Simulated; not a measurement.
# SnS2/SnS2 (1T bilayer): band edges against the vacuum level

Aim: where the band edges of SnS2/SnS2 (1T bilayer) lie below the vacuum, level by level.

Calculated with an electronic-structure code; density functionals and G0W0, plane waves, PAW, Coulomb interaction cut off across the vacuum.

Most raw output is cut from this account.

### 1. Set-up

The cell holds 6 atoms: 2 Sn and 4 S. Its edges and angles: a = 3.625 Å, b = 3.625 Å, c = 40.700 Å, α = 90.0°, β = 90.0°, γ = 120.0°. Regions: layer 1 (SnS2), 3 atoms (1 Sn and 2 S); layer 2 (SnS2), 3 atoms (1 Sn and 2 S). Vacuum lies along c.

The structure was relaxed with LDA. The runs that relaxed it are not among those shown. The Coulomb interaction is cut off across the vacuum.

### 2. LDA, 6×6×1 mesh

Levels along a band path, at the cheap level, show where the edges lie and whether the meshes to come will hold them.

This step: DFT, LDA, plane waves, PAW; PAW set soft_1.

input.yaml

```yaml
crystal:
  lattice:
    - [3.6253644317, 0.0, 0.0]
    - [-1.8126822159, 3.1396576958, 0.0]
    - [0.0, 0.0, 40.7]
  atoms:
    - { symbol: Sn, position: [0.0, 0.0, 0.4284781192] }
    - { symbol: S, position: [0.3333333333, 0.6666666667, 0.4644978427] }
    - { symbol: S, position: [0.6666666667, 0.3333333333, 0.3925396958] }
    - { symbol: Sn, position: [0.3333333333, 0.6666666667, 0.5715218808] }
    - { symbol: S, position: [0.6666666667, 0.3333333333, 0.6074603042] }
    - { symbol: S, position: [0.0, 0.0, 0.5355021573] }
  periodic: [true, true, false]
kpoints:
  mp_grid: { grid: [6, 6, 1] }
  band_path:
    path:
      - [0, 0, 0]
      - [0.5, 0, 0]
      - [0.3333333333333, 0.3333333333333, 0]
      - [0, 0, 0]
    npoints: 10
hamiltonian:
  xc: lda
  pseudopotentials: { kind: paw, paw: { folder: soft_1 }, xc_functional: pbe }
scf:
  occupations: { method: fermi_dirac, width: 0.02 }
  n_extra_bands: 6
output:
  eigenvalues: true
  write_density: true
  write_potential: true
  elf: true
  volumetric_format: npy
```

On the command line:

```
$ dft run input.yaml --threads 4 --pin off --max-ram 17510MiB --backend cpu --events-out ev --progress --plain --runs-dir out
```

Wall time 7.2 s (4 threads of Arm Neoverse V1, shared host); peak memory 0.76 GiB.

Numbers from this step:

```
filled bands                    : 26
gap                             : 1.180 eV
valence top at                  : k = (0.150, 0.000, 0.000)
conduction bottom at            : M
least direct gap                : 1.420 eV
cell height                     : 40.7 Å
thickness between outer atoms   : 8.747 Å
ionisation potential (top face) : 6.850 eV
electron affinity (top face)    : 5.670 eV
```

The gap is indirect, with the least direct gap 0.24 eV higher.

The planar mean of the electrostatic potential energy oscillates, so the rows of the table below give means over windows of 1 Å about each position, cut where the curve ends. Its maxima inside the range that stand out by 2 % of the span (Å: eV): -3.8: -12.0, -3.0: -11.8, -2.0: -12.0, 0.0: -0.804, 2.0: -12.0, 3.0: -11.8, 3.8: -12.0. Its minima: -4.1: -12.4, -3.4: -12.9, -2.4: -12.8, -1.7: -12.3, 1.7: -12.3, 2.4: -12.8, 3.4: -12.9, 4.1: -12.4.

The planar mean of the electrostatic potential energy by height above the sheet's middle; means over each step:

```
height above the sheet's middle (Å)  planar mean of the electrostatic potential energy (eV)
                                 -8                                                 -7.4e-4
                                 -7                                                 -0.0162
                                 -6                                                  -0.380
                                 -5                                                   -6.07
                                 -4                                                   -12.2
                                 -3                                                   -12.3
                                 -2                                                   -12.3
                                 -1                                                   -7.88
                                  0                                                   -1.28
                                  1                                                   -7.88
                                  2                                                   -12.3
                                  3                                                   -12.3
                                  4                                                   -12.2
                                  5                                                   -6.07
                                  6                                                  -0.380
                                  7                                                 -0.0162
                                  8                                                 -7.4e-4
```

### 3. HSE06, 6×6×1 mesh

HSE06 mixes in a quarter of exact exchange at short range. Exchange couples all pairs of k points, which makes a full band path dear, so levels are read on the mesh and at chosen points.

This step: DFT, HSE06, plane waves, PAW; PAW set soft_1.

input.yaml, the sections that differ from step 2:

```yaml
kpoints:
  mp_grid: { grid: [6, 6, 1] }
  band_path:
    path:
      - [0.0, 0.0, 0.0]
      - [0.5, 0.0, 0.0]
      - [0.3333333333, 0.3333333333, 0.0]
      - [0.15, 0.0, 0.0]
    npoints: 1
hamiltonian:
  xc: hse06
  pseudopotentials: { kind: paw, paw: { folder: soft_1 } }
scf:
  occupations: { method: fixed }
  n_extra_bands: 6
# crystal, output: as in step 2
```

Run time: 2.6 min. Hardware: 4 threads; peak memory 7 GiB.

Numbers from this step:

```yaml
gap: 2.200 eV
valence_top_at: k = (0.150, 0.000, 0.000)
conduction_bottom_at: M
least_direct_gap: 2.464 eV
cell_height: 40.7 Å
thickness_between_outer_atoms: 8.747 Å
ionisation_potential_top_face: 7.310 eV
electron_affinity_top_face: 5.111 eV
exact_exchange_fraction: 0.25
```

The gap stands +1.02 eV against LDA.

### 4. G0W0@LDA, 302 bands, 6×6×1 mesh

Now the one-shot GW correction: screening in the RPA, then the self-energy of the levels asked for. This step takes PAW set soft_1 files.

This step: G0W0 on LDA, plane waves, PAW; PAW set soft_1.

input.yaml

```yaml
crystal:
  lattice:
    - [3.6253644317, 0.0, 0.0]
    - [-1.8126822159, 3.1396576958, 0.0]
    - [0.0, 0.0, 40.7]
  atoms:
    - { symbol: Sn, position: [0.0, 0.0, 0.4284781192] }
    - { symbol: S, position: [0.3333333333, 0.6666666667, 0.4644978427] }
    - { symbol: S, position: [0.6666666667, 0.3333333333, 0.3925396958] }
    - { symbol: Sn, position: [0.3333333333, 0.6666666667, 0.5715218808] }
    - { symbol: S, position: [0.6666666667, 0.3333333333, 0.6074603042] }
    - { symbol: S, position: [0.0, 0.0, 0.5355021573] }
  periodic: [true, true, false]
kpoints:
  mp_grid: { grid: [6, 6, 1] }
hamiltonian:
  xc: lda
  pseudopotentials: { kind: paw, paw: { folder: soft_1 }, xc_functional: pbe }
scf:
  occupations: { method: fixed }
gw:
  n_empty_bands: 276
  ecut_chi: 41
  qp_bands: [v2, c2]
  qp_kpoints: band_edges
  screening: { model: contour_deformation }
```

Run time: 1.8 min. Hardware: 4 threads; peak memory 2 GiB.

Numbers from this step:

| Property | Result |
| --- | --- |
| bands summed | 302 |
| plane waves in the screening matrix | 241 |
| G0W0 gap on the mesh | 2.300 eV |
| k of the valence top | 0, 0.1667, 0 |
| k of the conduction bottom | 0, -0.5, 0 |
| starting gap on the mesh | 1.182 eV |
| least direct G0W0 gap on the computed points | 2.585 eV |

The gap on the mesh goes from 1.18 eV to 2.30 eV, a correction of +1.12 eV. Between the two edge states, bare exchange in place of the xc potential would open the gap by 6.02 eV, and correlation takes back 4.90 eV.

### 5. G0W0@LDA, 709 bands, 6×6×1 mesh

Another rung: the empty bands reach about as high as the screening cutoff, so the two stay in balance.

Edit input.yaml of step 4 so:

```diff
@@ -20,5 +20,6 @@
   occupations: { method: fixed }
+  convergence: { dr2_threshold: 1.0e-10 }
 gw:
-  n_empty_bands: 276
-  ecut_chi: 41
+  n_empty_bands: 683
+  ecut_chi: 75.0
   qp_bands: [v2, c2]
```

Run time: 10 min. Hardware: 4 threads; peak memory 5.3 GiB.

Numbers from this step:

| Property | Result |
| --- | --- |
| bands summed | 709 |
| plane waves in the screening matrix | 723 |
| G0W0 gap on the mesh | 2.327 eV |
| k of the valence top | 0, 0.1667, 0 |
| k of the conduction bottom | 0, -0.5, 0 |
| starting gap on the mesh | 1.182 eV |
| least direct G0W0 gap on the computed points | 2.596 eV |

Against the run with 6×6×1 mesh, 276 empty bands, screening to 41 eV, PAW set soft_1 files, the gap moves by +0.03 eV.

### 6. Edges on one scale

Energies in eV below the vacuum level of the top face. Times are wall times on 4 threads of Arm Neoverse V1, shared host, good to a factor of about two.

```
              level   mesh  ionisation potential  electron affinity  difference     time
                LDA  6×6×1                  6.85               5.67        1.18    7.2 s
              HSE06  6×6×1                  7.31               5.11        2.20  2.6 min
G0W0@LDA, 302 bands  6×6×1                  6.88               4.58        2.30  1.8 min
G0W0@LDA, 709 bands  6×6×1                  7.19               4.86        2.33   10 min
```

### 7. Results

| Item | Value |
| --- | --- |
| LDA | IP 6.85 eV, EA 5.67 eV |
| HSE06 | IP 7.31 eV, EA 5.11 eV |
| G0W0@LDA, 709 bands (short of the band limit) | IP 7.19 eV, EA 4.86 eV |
| estimated G0W0 limit | IP 7.41 eV, EA 5.06 eV |
| known limits | not at the basis limit; coarse mesh for a sheet; no spin-orbit coupling |

From 302 to 709 bands the ionisation potential grows by +0.30 eV while the gap changes by +0.03 eV. A line in one over the bands estimates limits of 7.41 eV and 5.06 eV. Against LDA, G0W0 at that limit moves the valence edge by −0.56 eV and the conduction edge by +0.61 eV. Absolute G0W0 levels, the valence edge above all, usually converge more slowly with bands than the gap, and all values hold for this one mesh. The mesh in the plane is coarse for a sheet; gap and any exciton binding can still move on denser ones. The many-body steps are scalar-relativistic: spin-orbit coupling is not in them.

[Paths, hosts, dates, memory and timing lines, banners, echoed tables and standing remarks are left out of the program output.]

[Logs are printed without paths, hosts, clocks, repeated set-up lines and the standing remarks that a program may print on its own settings, such as how far it seeks lower states.]

[Runs of the session that timed out or met a known fault of the program may be left out.]

[Cells called generated may have been cut or substituted from an entry of the Crystallography Open Database or the Materials Project.]

[Hosts, paths, dates, database ids (printed as entryN), source tags and the programs' standing remarks are cut or masked in the printed files.]
